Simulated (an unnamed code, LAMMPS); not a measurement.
# Ionic liquid MMIM+ dicyanamide with Li salt at 350 K (69 atoms): cost and accuracy of settings, part 2 of 3

One fixed geometry of ionic liquid MMIM+ dicyanamide with Li salt at 350 K (69 atoms) is solved on a ladder of settings. A setting counts as converged where the r.m.s. difference of forces stays under 1 % of the r.m.s. force.

unnamed code; Kohn-Sham DFT, PBE+D4, PAW (set soft_2), plane waves.

The cell: 23 C, 18 N, 27 H and 1 Li. The network of contacts between molecules at the start is that of the classical potential that made the cell. The density was typed from a rule of thumb and may lie off the real one at this temperature. The Brillouin zone is sampled at Γ only, in a cell whose shortest periodic width is 9 Å.

So far. Step 3 (Plane-wave single point): The r.m.s. force component of 1.4 eV/Å and the pressure of -3.0 GPa set the scale for the differences below.

## Step 4: Functional HSE06+D4

HSE06 mixes in a quarter of exact exchange at short range, which counters self-interaction, at a higher cost. Besides, the parameters of the dispersion term change with the functional.

This step: Kohn-Sham DFT, HSE06+D4, PAW (set soft_2), plane waves (unnamed code).

Contents of input.yaml:

```yaml
crystal:
  lattice:
    - [9.21435, 0.0, 0.0]
    - [0.0, 9.21435, 0.0]
    - [0.0, 0.0, 9.21435]
  atoms:
    [... the 69 atom lines of step 3 ...]
kpoints:
  mp_grid: { grid: [1, 1, 1] }
hamiltonian:
  xc: hse06
  dispersion: d4
scf:
  occupations: { method: fixed }
output:
  forces: true
  stress: true
  populations: intrinsic
  dos:
    method: { smearing: { sigma: 0.1 } }
    de: 0.1
    projected: { site_lists: { C: [C], H: [H], Li: [Li], "N": ["N"] } }
  eigenvalues: true
```

Launch:

```bash
> dft run input.yaml --threads 4 --pin off --max-ram 8192MiB --backend cpu --events-out ev --progress --plain --runs-dir out
```

Numbers of over 12 decimals in the logs are rounded to 6 here.

The program printed:

```text
Warning: output.stress: scf.convergence.dr2_threshold = 1e-7 eV (the SCF's general default) is looser than the 1.6e-9 eV advised for a printed stress (1e-10 eV for each atom of the cell: 69, of which 16 are counted). What an SCF threshold leaves in a stress goes as its square root, and in the free energy as the threshold itself, and one threshold admits the most on a small cell: [...]
Warning: output.stress: scf.exx.energy_threshold = 1e-6 eV is looser than the 1.6e-7 eV advised for a stress under a hybrid functional (1e-8 eV for each atom of the cell: 69, of which 16 are counted). Every SCF of the exchange loop can meet its threshold on dr2 while the loop round them stops early: [...]
exact exchange: scf.exx.singularity resolves to wigner_seitz, which cuts the screened interaction at the faces of the exchange supercell's Wigner-Seitz cell, so that each pair interacts once, at the shortest of its separations (the periodic images that this leaves out come, [...]
[...]
davidson cushion auto → on  (no smearing: the cushion is to keep the highest requested band from converging to the state above it; pin scf.eigensolver.cushion to override)
Crystal: 69 atoms, lattice volume = 782.337 Å³
Basis set: ecut = 420 eV, 15419 PW (Γ), exchange–correlation on 128×128×128 points (8 copies of the dense FFT grid, shifted against one another)
Bands: 175, of which v1, the nominal top of the filled ones, is band 106 counted from 1 (105 counted from 0)
Symmetry: 1 space group operations
[...]
k-points: 1
[...]
SCF iter   1: F=—  HF=-13312.002945 eV  |F-HF|=—  |Δ(HF+E_count)|=         —  Δρ=6.26e-3  dr2=4.29e-1  ethr=1.77e-3  ⟨swp⟩=8.0  Hψ=913  notcnv=0
[...]
SCF iter   5: F=—  HF=-13311.946487 eV  |F-HF|=—  |Δ(HF+E_count)|=   1.37e-3  Δρ=4.29e-4  dr2=1.07e-3  ethr=4.02e-6  ⟨swp⟩=3.0  Hψ=451  notcnv=0
SCF iter   6: F=-13311.947055 eV  HF=-13311.946977 eV  |F-HF|=7.78e-5  |Δ(HF+E_count)|=   4.90e-4  Δρ=1.71e-4  dr2=1.39e-4  ethr=5.07e-7  ⟨swp⟩=4.0  Hψ=468  notcnv=0
SCF 1 stopped early in 6 iterations: F = -13311.947055 eV  dr2 = 1.39e-4
[...]
Exchange kernel: α = 0.2500, screened, ω = 0.2079 Å⁻¹, Wigner–Seitz truncation, v(0) = 863.1610 eV·Å³, q-mesh 1×1×1, nearest image of the exchange supercell L = 9.21 Å, pair-density grid 45×45×45, without the augmentation charges, whose exchange is taken in its separable form (sized by the pseudopotential files, 64×64×64 at the most)
Frozen-core exchange: fock
SCF iter   1: F=—  HF=-13308.913948 eV  |F-HF|=—  |Δ(HF+E_count)|=         —  Δρ=7.33e-3  dr2=2.79e-1  ethr=6.55e-7  ⟨swp⟩=10.0  Hψ=1093  notcnv=0
[...]
SCF iter   9: F=—  HF=-13308.882858 eV  |F-HF|=—  |Δ(HF+E_count)|=   1.99e-5  Δρ=8.85e-5  dr2=7.88e-5  ethr=1.05e-7  ⟨swp⟩=6.0  Hψ=511  notcnv=0
SCF iter  10: F=-13308.882829 eV  HF=-13308.882840 eV  |F-HF|=1.07e-5  |Δ(HF+E_count)|=   1.77e-5  Δρ=3.53e-5  dr2=1.30e-5  ethr=3.28e-8  ⟨swp⟩=6.0  Hψ=408  notcnv=0
SCF 2 stopped early in 10 iterations: F = -13308.882829 eV  dr2 = 1.30e-5
  Residual-converged pass: ⟨swp⟩=4.0  Hψ=448  notcnv=0  max |occ|·‖R‖ = 4.9e-6 eV (tolerance 6.7e-6 eV)  dr2=1.27e-5  dr2_onsite=2.50e-7  max |Δocc| = 0.0e0
[...]
hybrid outer 1: dexx = +7.669e-2 eV, tail = 6.74e-5 eV
[...]
Frozen-core exchange: fock
SCF iter   1: F=—  HF=-13308.882361 eV  |F-HF|=—  |Δ(HF+E_count)|=         —  Δρ=2.24e-5  dr2=3.02e-6  ethr=1.59e-7  ⟨swp⟩=6.0  Hψ=423  notcnv=0
[...]
SCF iter   4: F=—  HF=-13308.882361 eV  |F-HF|=—  |Δ(HF+E_count)|=   9.43e-9  Δρ=3.04e-6  dr2=4.55e-8  ethr=7.48e-11  ⟨swp⟩=8.0  Hψ=475  notcnv=0
SCF iter   5: F=-13308.882361 eV  HF=-13308.882361 eV  |F-HF|=5.91e-9  |Δ(HF+E_count)|=   7.89e-9  Δρ=1.02e-6  dr2=7.96e-9  ethr=2.04e-11  ⟨swp⟩=10.0  Hψ=444  notcnv=0
SCF 3 converged in 5 iterations: F = -13308.882361 eV  dr2 = 7.96e-9
[...]
hybrid outer 2: dexx = +1.112e-6 eV, tail = 2.09e-8 eV, Δε = 1.47e-3 eV (about 3.04e-5 eV left of the loop's levels), ΔF = 3.60e-3 eV/Å (tail 3.07e-4)
hybrid SCF converged: 2 outer / 15 inner (+6 warm-up), last move |dexx| = 1.11e-6 eV, tail = 2.09e-8 eV
Stability not checked: this state was not tested for a lower state beside it, because the functional holds exact exchange (a hybrid, or Hartree-Fock), whose exchange loop this test does not read (fock_operator; see scf.lower_state_search)
Free energy (F): -13308.882361 eV
Frozen-core exchange: fock
[...]
Internal energy: -13308.882361 eV  (E = F + TS)
E sigma→0 (E₀):  -13308.882361 eV
Fermi energy:    -0.059746 eV
[...]
Σ components = -13308.882361   (vs F -13308.882361, Δ=0.00e0)
--- Forces (eV/Å), atoms counted from 1 ---
  atom   1  C      0.70708822    -1.75935541     0.26406004
  atom   2  N     -1.46025975     0.13408648     1.62360464
  atom   3  C      1.22044051     0.81523701     0.49071220
  atom   4  C      1.75420463    -0.77662865    -2.75230347
[...]
atom  69  Li    -0.18401782     0.02600696     0.02704817
  max |Σ_I F_I| component: 1.01e-4 eV/Å
--- Stress (GPa, compression-positive) ---
       -5.653365       1.072407       0.157259
        1.072409      -4.407047      -0.050036
        0.157258      -0.050035      -8.429739
  P = ⅓ Tr σ = -6.1634 GPa (-61.634 kbar)
--- Band table (eV) ---
[...]
--- intrinsic populations: 69 sites ---
  site symbol       q [e]
     0      C      4.3988
     1      N      5.0183
     2      C      4.0852
[...]
68     Li      2.2660
  spilling = 0.000000 (of n_electrons = 212.000000)
```

The job ended after 48 s (4 threads of Arm Neoverse V2, shared host; peak memory 1.4 GiB; 2.9 min of CPU time).

The program notes that the exchange threshold is loose for the stress and the SCF threshold is loose for the stress.

Forces differ from the reference by 431 meV/Å r.m.s., 30 % of their size; the pressure by -3.1 GPa and the gap by +1.4 eV. It took 48 s and 21 cycles; the reference's time can't be set against it, since the two runs asked for unlike analyses.

Read from the output:

* free energy: -13308.8824 eV
* free energy per atom: -192.8824 eV/atom
* SCF cycles: 21
* pressure: -6.163 GPa
* r.m.s. force component: 1.39 eV/Å
* longest force: 6.406 eV/Å
* Fermi energy: -0.05975 eV
* gap (highest filled to lowest empty level): 4 eV

Length of the force by element and coordination:

| element | coordination | atoms | mean length of the force (eV/Å) | spread | least | most |
| --- | --- | --- | --- | --- | --- | --- |
| C | all | 23 | 2.76 | 1.49 | 0.865 | 6.41 |
| C | 2 | 7 | 3.70 | 1.61 | 1.88 | 6.41 |
| C | 3 | 10 | 2.54 | 1.29 | 0.865 | 5.29 |
| C | 4 | 6 | 2.02 | 0.989 | 0.915 | 3.95 |
| H | all | 27 | 0.972 | 0.598 | 0.158 | 2.39 |
| Li | all | 1 | 0.188 | 0 | 0.188 | 0.188 |
| N | all | 18 | 2.33 | 1.52 | 0.337 | 5.37 |
| N | 1 | 4 | 1.35 | 0.922 | 0.337 | 2.85 |
| N | 2 | 8 | 3.10 | 1.75 | 0.803 | 5.37 |
| N | 3 | 6 | 1.95 | 0.847 | 1.03 | 3.51 |

Intrinsic-atomic-orbital charges by element and coordination:

| element | coordination | atoms | mean charge (e) | spread | least | most |
| --- | --- | --- | --- | --- | --- | --- |
| C | all | 23 | -0.0437 | 0.251 | -0.417 | 0.282 |
| C | 2 | 7 | 0.238 | 0.0237 | 0.213 | 0.282 |
| C | 3 | 10 | -0.0276 | 0.113 | -0.125 | 0.229 |
| C | 4 | 6 | -0.399 | 0.0094 | -0.417 | -0.386 |
| H | all | 27 | 0.216 | 0.021 | 0.170 | 0.252 |
| Li | all | 1 | 0.734 | 0 | 0.734 | 0.734 |
| N | all | 18 | -0.308 | 0.207 | -0.518 | -0.0057 |
| N | 1 | 4 | -0.423 | 0.0014 | -0.425 | -0.422 |
| N | 2 | 8 | -0.469 | 0.0348 | -0.518 | -0.427 |
| N | 3 | 6 | -0.0182 | 0.011 | -0.0349 | -0.0057 |

Density of states as counts of states in windows of 1 eV (from the Fermi level), total and the larger projections:

| from (eV) | to (eV) | total | C p | N p | H s | N s | C s |
| --- | --- | --- | --- | --- | --- | --- | --- |
| -14 | -13 | 4.9 | 0.3 | 1.0 | 1.2 | 0.2 | 2.1 |
| -13 | -12 | 5.1 | 1.6 | 1.7 | 0.7 | 0.2 | 0.9 |
| -12 | -11 | 6.9 | 2.6 | 0.9 | 1.3 | 0.3 | 1.5 |
| -11 | -10 | 2.9 | 1.0 | 1.0 | 0.3 | 0.1 | 0.5 |
| -10 | -9 | 9.1 | 3.4 | 2.6 | 1.2 | 0.4 | 1.4 |
| -9 | -8 | 8.3 | 3.5 | 3.6 | 0.5 | 0.1 | 0.5 |
| -8 | -7 | 20.4 | 10.2 | 4.5 | 4.5 | 0.2 | 0.7 |
| -7 | -6 | 9.5 | 5.0 | 2.2 | 2.0 | 0.0 | 0.1 |
| -6 | -5 | 28.6 | 13.4 | 7.6 | 5.0 | 1.7 | 0.3 |
| -5 | -4 | 17.1 | 4.7 | 9.0 | 0.5 | 2.4 | 0.2 |
| -4 | -3 | 16.5 | 5.4 | 9.4 | 0.3 | 1.2 | 0.1 |
| -3 | -2 | 14.1 | 5.2 | 7.5 | 0.8 | 0.4 | 0.1 |
| -2 | -1 | 9.6 | 4.0 | 4.6 | 0.1 | 0.7 | 0.1 |
| -1 | 0 | 7.2 | 0.1 | 6.9 | 0.0 | 0.0 | 0.0 |
| 0 | 1 | 0.8 | 0.0 | 0.8 | 0.0 | 0.0 | 0.0 |
| 1 | 3 | 0.0 | 0.0 | 0.0 | 0.0 | 0.0 | 0.0 |
| 3 | 4 | 1.2 | 0.6 | 0.4 | 0.1 | 0.0 | 0.0 |
| 4 | 5 | 8.9 | 5.3 | 2.0 | 0.6 | 0.1 | 0.2 |

With fixed occupations the program's Fermi level is the highest filled level; weight inside the gap is the broadening of levels at its edges.

Between -26 and -14 eV lie 49 more states.

The levels nearest the highest filled one (over half full), pooled over k-points and spins:

| level less the highest filled one (eV) | occupation |
| --- | --- |
| -1.66 | 2 |
| -1.52 | 2 |
| -0.751 | 2 |
| -0.468 | 2 |
| -0.419 | 2 |
| 0 | 2 |
| 4.00 | 0 |
| 4.22 | 0 |
| 4.45 | 0 |
| 4.78 | 0 |
| 4.90 | 0 |
| 5.10 | 0 |

## Step 5: Cutoff 250 eV

The basis is cut, and this run measures the price in accuracy. It goes from 420 to 250 eV.

This step: Kohn-Sham DFT, PBE+D4, PAW (set soft_2), plane waves (unnamed code).

input.yaml, the sections that differ from step 4:

```yaml
hamiltonian:
  xc: pbe
  dispersion: d4
output:
  forces: true
  stress: true
  populations: intrinsic
  dos:
    method: { smearing: { sigma: 0.08 } }
    de: 0.1
    projected: { site_lists: { C: [C], H: [H], Li: [Li], "N": ["N"] } }
  eigenvalues: true
basis:
  ecutwfc: "250 eV"
# crystal, kpoints, scf: as in step 4
```

The program printed:

```text
Warning: basis.ecutwfc = 250 eV is below the records' recommended 420 eV, and the density's cutoff is lower with it unless basis.ecutrho_ratio is high enough to keep the records' density cutoff: compare with a run at a higher cutoff
[...]
Crystal: 69 atoms, lattice volume = 782.337 Å³
Basis set: ecut = 250 eV, 7075 PW (Γ), exchange–correlation on 96×96×96 points (8 copies of the dense FFT grid, shifted against one another)
Bands: 175, of which v1, the nominal top of the filled ones, is band 106 counted from 1 (105 counted from 0)
Symmetry: 1 space group operations
[...]
k-points: 1
[...]
SCF iter   1: F=—  HF=-13280.368049 eV  |F-HF|=—  |Δ(HF+E_count)|=         —  Δρ=2.41e-2  dr2=1.75e0  ethr=1.77e-3  ⟨swp⟩=5.0  Hψ=603  notcnv=0  defer=67
[...]
SCF iter  12: F=-13280.281184 eV  HF=-13280.281184 eV  |F-HF|=2.33e-10  |Δ(HF+E_count)|=   5.32e-9  Δρ=8.08e-7  dr2=5.92e-9  ethr=4.72e-11  ⟨swp⟩=4.0  Hψ=391  notcnv=0
SCF 1 converged in 12 iterations: F = -13280.281184 eV  dr2 = 5.92e-9
[...]
SCF converged after 12 iterations
Free energy (F): -13280.281184 eV
[...]
Internal energy: -13280.281184 eV  (E = F + TS)
E sigma→0 (E₀):  -13280.281184 eV
Fermi energy:    0.848552 eV
[...]
--- Forces (eV/Å), atoms counted from 1 ---
  atom   1  C      1.17882704    -1.18312677     0.09356846
  atom   2  N     -1.22564767     0.57455911     1.48202364
  atom   3  C      1.16710745     1.58852415     1.07236420
  atom   4  C      0.92104929    -1.04324542    -1.81606638
  atom   5  N     -1.17438946     0.47181775    -0.35701394
  atom   6  C     -1.62114210     0.26880410     3.10686514
  atom   7  C      0.11100048    -1.55695008    -0.70719330
  atom   8  H      0.36915544     1.60772735     1.28296762
  atom   9  H     -0.71616923     0.85525362    -0.29982613
  atom  10  H     -0.12125364    -0.13201658    -0.92062873
  atom  11  H     -0.21663000    -0.40239812    -0.59816700
  atom  12  H     -0.36121957    -0.27698751     0.43490293
  atom  13  H      0.21671059    -0.38603100    -0.15576612
  atom  14  H      0.67440985     0.26103617    -0.23682512
[...]
atom  68  N      0.45151381    -0.04707364    -0.87587050
  atom  69  Li    -0.17008952     0.01290799     0.04534569
  max |Σ_I F_I| component: 2.14e-5 eV/Å
--- Stress (GPa, compression-positive) ---
       -1.483654       1.514020      -0.535916
        1.514021       1.198361      -0.128244
       -0.535916      -0.128242      -1.521414
  P = ⅓ Tr σ = -0.6022 GPa (-6.022 kbar)
--- Band table (eV) ---
[...]
--- intrinsic populations: 69 sites ---
  site symbol       q [e]
     0      C      4.4079
     1      N      5.0050
     2      C      4.0895
[...]
68     Li      2.2678
  spilling = 0.000000 (of n_electrons = 212.000000)
```

The job ended after 3.6 s (4 threads; peak memory 0.47 GiB).

The program notes that the cutoff lies under the one recommended for these potentials.

Forces differ from the reference by 291 meV/Å r.m.s., 20 % of their size, far over a tolerance of 1 %; the energy by +466 meV/atom, the pressure by +2.4 GPa and the gap by +0.026 eV. The setting is coarser than the default on purpose.

## Step 6: Functional PBE0+D4

PBE0 mixes in a quarter of exact exchange at all ranges. Besides, the parameters of the dispersion term change with the functional.

This step: Kohn-Sham DFT, PBE0+D4, PAW (set soft_2), plane waves (unnamed code).

Edit input.yaml of step 5 so:

```diff
@@ -10,3 +10,3 @@
 hamiltonian:
-  xc: pbe
+  xc: pbe0
   dispersion: d4
@@ -23,3 +23 @@
   eigenvalues: true
-basis:
-  ecutwfc: "250 eV"
```

The program printed:

```text
[...]
Crystal: 69 atoms, lattice volume = 782.337 Å³
Basis set: ecut = 420 eV, 15419 PW (Γ), exchange–correlation on 128×128×128 points (8 copies of the dense FFT grid, shifted against one another)
Bands: 175, of which v1, the nominal top of the filled ones, is band 106 counted from 1 (105 counted from 0)
Symmetry: 1 space group operations
[...]
k-points: 1
[...]
SCF iter   1: F=—  HF=-13312.165540 eV  |F-HF|=—  |Δ(HF+E_count)|=         —  Δρ=6.26e-3  dr2=4.29e-1  ethr=1.77e-3  ⟨swp⟩=8.0  Hψ=913  notcnv=0
[...]
SCF iter   5: F=—  HF=-13312.109096 eV  |F-HF|=—  |Δ(HF+E_count)|=   1.38e-3  Δρ=4.29e-4  dr2=1.07e-3  ethr=4.01e-6  ⟨swp⟩=3.0  Hψ=451  notcnv=0
SCF iter   6: F=-13312.109664 eV  HF=-13312.109586 eV  |F-HF|=7.78e-5  |Δ(HF+E_count)|=   4.90e-4  Δρ=1.71e-4  dr2=1.39e-4  ethr=5.07e-7  ⟨swp⟩=4.0  Hψ=468  notcnv=0
SCF 1 stopped early in 6 iterations: F = -13312.109664 eV  dr2 = 1.39e-4
[...]
Exchange kernel: α = 0.2500, full range, Wigner–Seitz truncation, v(0) = 2909.8613 eV·Å³, q-mesh 1×1×1, nearest image of the exchange supercell L = 9.21 Å, pair-density grid 45×45×45, without the augmentation charges, whose exchange is taken in its separable form (sized by the pseudopotential files, 64×64×64 at the most)
Frozen-core exchange: fock
SCF iter   1: F=—  HF=-13311.666987 eV  |F-HF|=—  |Δ(HF+E_count)|=         —  Δρ=7.10e-3  dr2=2.59e-1  ethr=6.55e-7  ⟨swp⟩=10.0  Hψ=1093  notcnv=0
[...]
iter 8 solved again at ethr=2.42e-9 eV; its pass at ethr=1.29e-7 eV (dr2=5.14e-6 eV) is discarded
SCF iter   8: F=-13311.663533 eV  HF=-13311.663536 eV  |F-HF|=2.31e-6  |Δ(HF+E_count)|=   1.25e-4  Δρ=4.18e-5  dr2=5.24e-6  ethr=2.42e-9  ⟨swp⟩=3.0  Hψ=862  notcnv=0
SCF 2 stopped early in 8 iterations: F = -13311.663533 eV  dr2 = 5.24e-6
[...]
hybrid outer 1: dexx = +1.020e-1 eV, tail = 5.75e-5 eV
[...]
Frozen-core exchange: fock
SCF iter   1: F=—  HF=-13311.663066 eV  |F-HF|=—  |Δ(HF+E_count)|=         —  Δρ=2.14e-5  dr2=1.97e-6  ethr=1.36e-7  ⟨swp⟩=6.0  Hψ=451  notcnv=0
[...]
SCF iter   5: F=-13311.663066 eV  HF=-13311.663066 eV  |F-HF|=1.82e-9  |Δ(HF+E_count)|=   3.40e-9  Δρ=7.16e-7  dr2=3.21e-9  ethr=8.62e-12  ⟨swp⟩=9.0  Hψ=494  notcnv=0
SCF 3 converged in 5 iterations: F = -13311.663066 eV  dr2 = 3.21e-9
[...]
Free energy (F): -13311.663066 eV
Frozen-core exchange: fock
[...]
Internal energy: -13311.663066 eV  (E = F + TS)
E sigma→0 (E₀):  -13311.663066 eV
Fermi energy:    -0.457214 eV
[...]
Σ components = -13311.663066   (vs F -13311.663066, Δ=1.82e-12)
--- Forces (eV/Å), atoms counted from 1 ---
  atom   1  C      0.71172460    -1.75875466     0.26210643
  atom   2  N     -1.47011217     0.12150673     1.62043205
  atom   3  C      1.21417594     0.80414298     0.49187504
  atom   4  C      1.76237948    -0.76816347    -2.75652334
[...]
atom  69  Li    -0.18529237     0.02651587     0.02806374
  max |Σ_I F_I| component: 7.60e-5 eV/Å
--- Stress (GPa, compression-positive) ---
       -5.752573       1.081586       0.153513
        1.081587      -4.501223      -0.041746
        0.153512      -0.041744      -8.535730
  P = ⅓ Tr σ = -6.2632 GPa (-62.632 kbar)
--- Band table (eV) ---
[...]
--- intrinsic populations: 69 sites ---
  site symbol       q [e]
     0      C      4.3987
     1      N      5.0183
     2      C      4.0851
[...]
68     Li      2.2667
  spilling = -0.000000 (of n_electrons = 212.000000)
```

It took 47 s on 4 threads; peak memory 1.4 GiB.

Forces differ from the reference by 442 meV/Å r.m.s., 31 % of their size; the pressure by -3.2 GPa and the gap by +2.2 eV. It took 47 s and 19 cycles; the reference's time can't be set against it, since the two runs asked for unlike analyses.

## Step 7: Own harder PAW set (870 eV)

The potentials are swapped, which tests an error that a higher cutoff doesn't remove. Both sets freeze the same number of core electrons. Besides, the cutoff goes from 420 to 870 eV.

This step: Kohn-Sham DFT, PBE+D4, PAW (dft set), plane waves (unnamed code).

Edit input.yaml of step 6 so:

```diff
@@ -10,4 +10,5 @@
 hamiltonian:
-  xc: pbe0
+  xc: pbe
   dispersion: d4
+  pseudopotentials: { kind: paw, source: dft }
 scf:
@@ -17,3 +18,3 @@
   stress: true
-  populations: intrinsic
+  populations: true
   dos:
```

The program printed:

```text
[...]
Crystal: 69 atoms, lattice volume = 782.337 Å³
Basis set: ecut = 870 eV, 45769 PW (Γ), exchange–correlation on 180×180×180 points (8 copies of the dense FFT grid, shifted against one another)
Bands: 175, of which v1, the nominal top of the filled ones, is band 106 counted from 1 (105 counted from 0)
Symmetry: 1 space group operations
[...]
k-points: 1
[...]
SCF iter   1: F=—  HF=-13348.393212 eV  |F-HF|=—  |Δ(HF+E_count)|=         —  Δρ=1.17e-1  dr2=1.01e2  ethr=3.10e-3  ⟨swp⟩=6.0  Hψ=749  notcnv=0  defer=67
[...]
SCF iter  13: F=—  HF=-13312.623577 eV  |F-HF|=—  |Δ(HF+E_count)|=   4.94e-7  Δρ=4.33e-6  dr2=1.73e-7  ethr=4.72e-11  ⟨swp⟩=19.0  Hψ=1622  notcnv=0
SCF iter  14: F=-13312.623577 eV  HF=-13312.623577 eV  |F-HF|=2.10e-9  |Δ(HF+E_count)|=   2.15e-8  Δρ=1.74e-6  dr2=2.51e-8  ethr=4.72e-11  ⟨swp⟩=6.0  Hψ=612  notcnv=0
SCF 1 converged in 14 iterations: F = -13312.623577 eV  dr2 = 2.51e-8
[...]
SCF converged after 14 iterations
Free energy (F): -13312.623577 eV
[...]
Internal energy: -13312.623577 eV  (E = F + TS)
E sigma→0 (E₀):  -13312.623577 eV
Fermi energy:    0.790853 eV
[...]
Σ components = -13312.623577   (vs F -13312.623577, Δ=0.00e0)
--- Forces (eV/Å), atoms counted from 1 ---
  atom   1  C      0.75711893    -1.70646009     0.24321250
  atom   2  N     -1.19426207     0.58035521     1.63467124
  atom   3  C      1.23823825     1.19704178     0.65830725
  atom   4  C      1.37606770    -0.95992589    -2.40775195
[...]
atom  69  Li    -0.18608330     0.03370737     0.04125572
  max |Σ_I F_I| component: 2.88e-5 eV/Å
--- Stress (GPa, compression-positive) ---
       -3.205200       1.080990      -0.151277
        1.080990      -1.438226      -0.124429
       -0.151277      -0.124429      -4.534630
  P = ⅓ Tr σ = -3.0594 GPa (-30.594 kbar)
--- Band table (eV) ---
[...]
--- Löwdin populations: 69 sites ---
  site symbol       q [e]
     0      C      4.2941
     1      N      4.9978
     2      C      4.0134
[...]
68     Li      2.2632
  spilling = 0.013284 (of n_electrons = 212.000000)
```

The job ended after 15 s (4 threads; peak memory 1.8 GiB; 60 s of CPU time).

Keys that differ from the reference: hamiltonian.pseudopotentials.kind = "paw" and hamiltonian.pseudopotentials.source = "dft".

Forces differ from the reference by 8.3 meV/Å r.m.s., 0.58 % of their size. It took 15 s and 14 cycles; the reference's time can't be set against it, since the two runs asked for unlike analyses.

(Part 2 of 3 ends here.)

[Logs are printed without paths, hosts, clocks, repeated set-up lines and the standing remarks that a program may print on its own settings, such as how far it seeks lower states.]

[Hosts, paths, dates, database ids (printed as entryN), source tags and the programs' standing remarks are cut or masked in the printed files.]
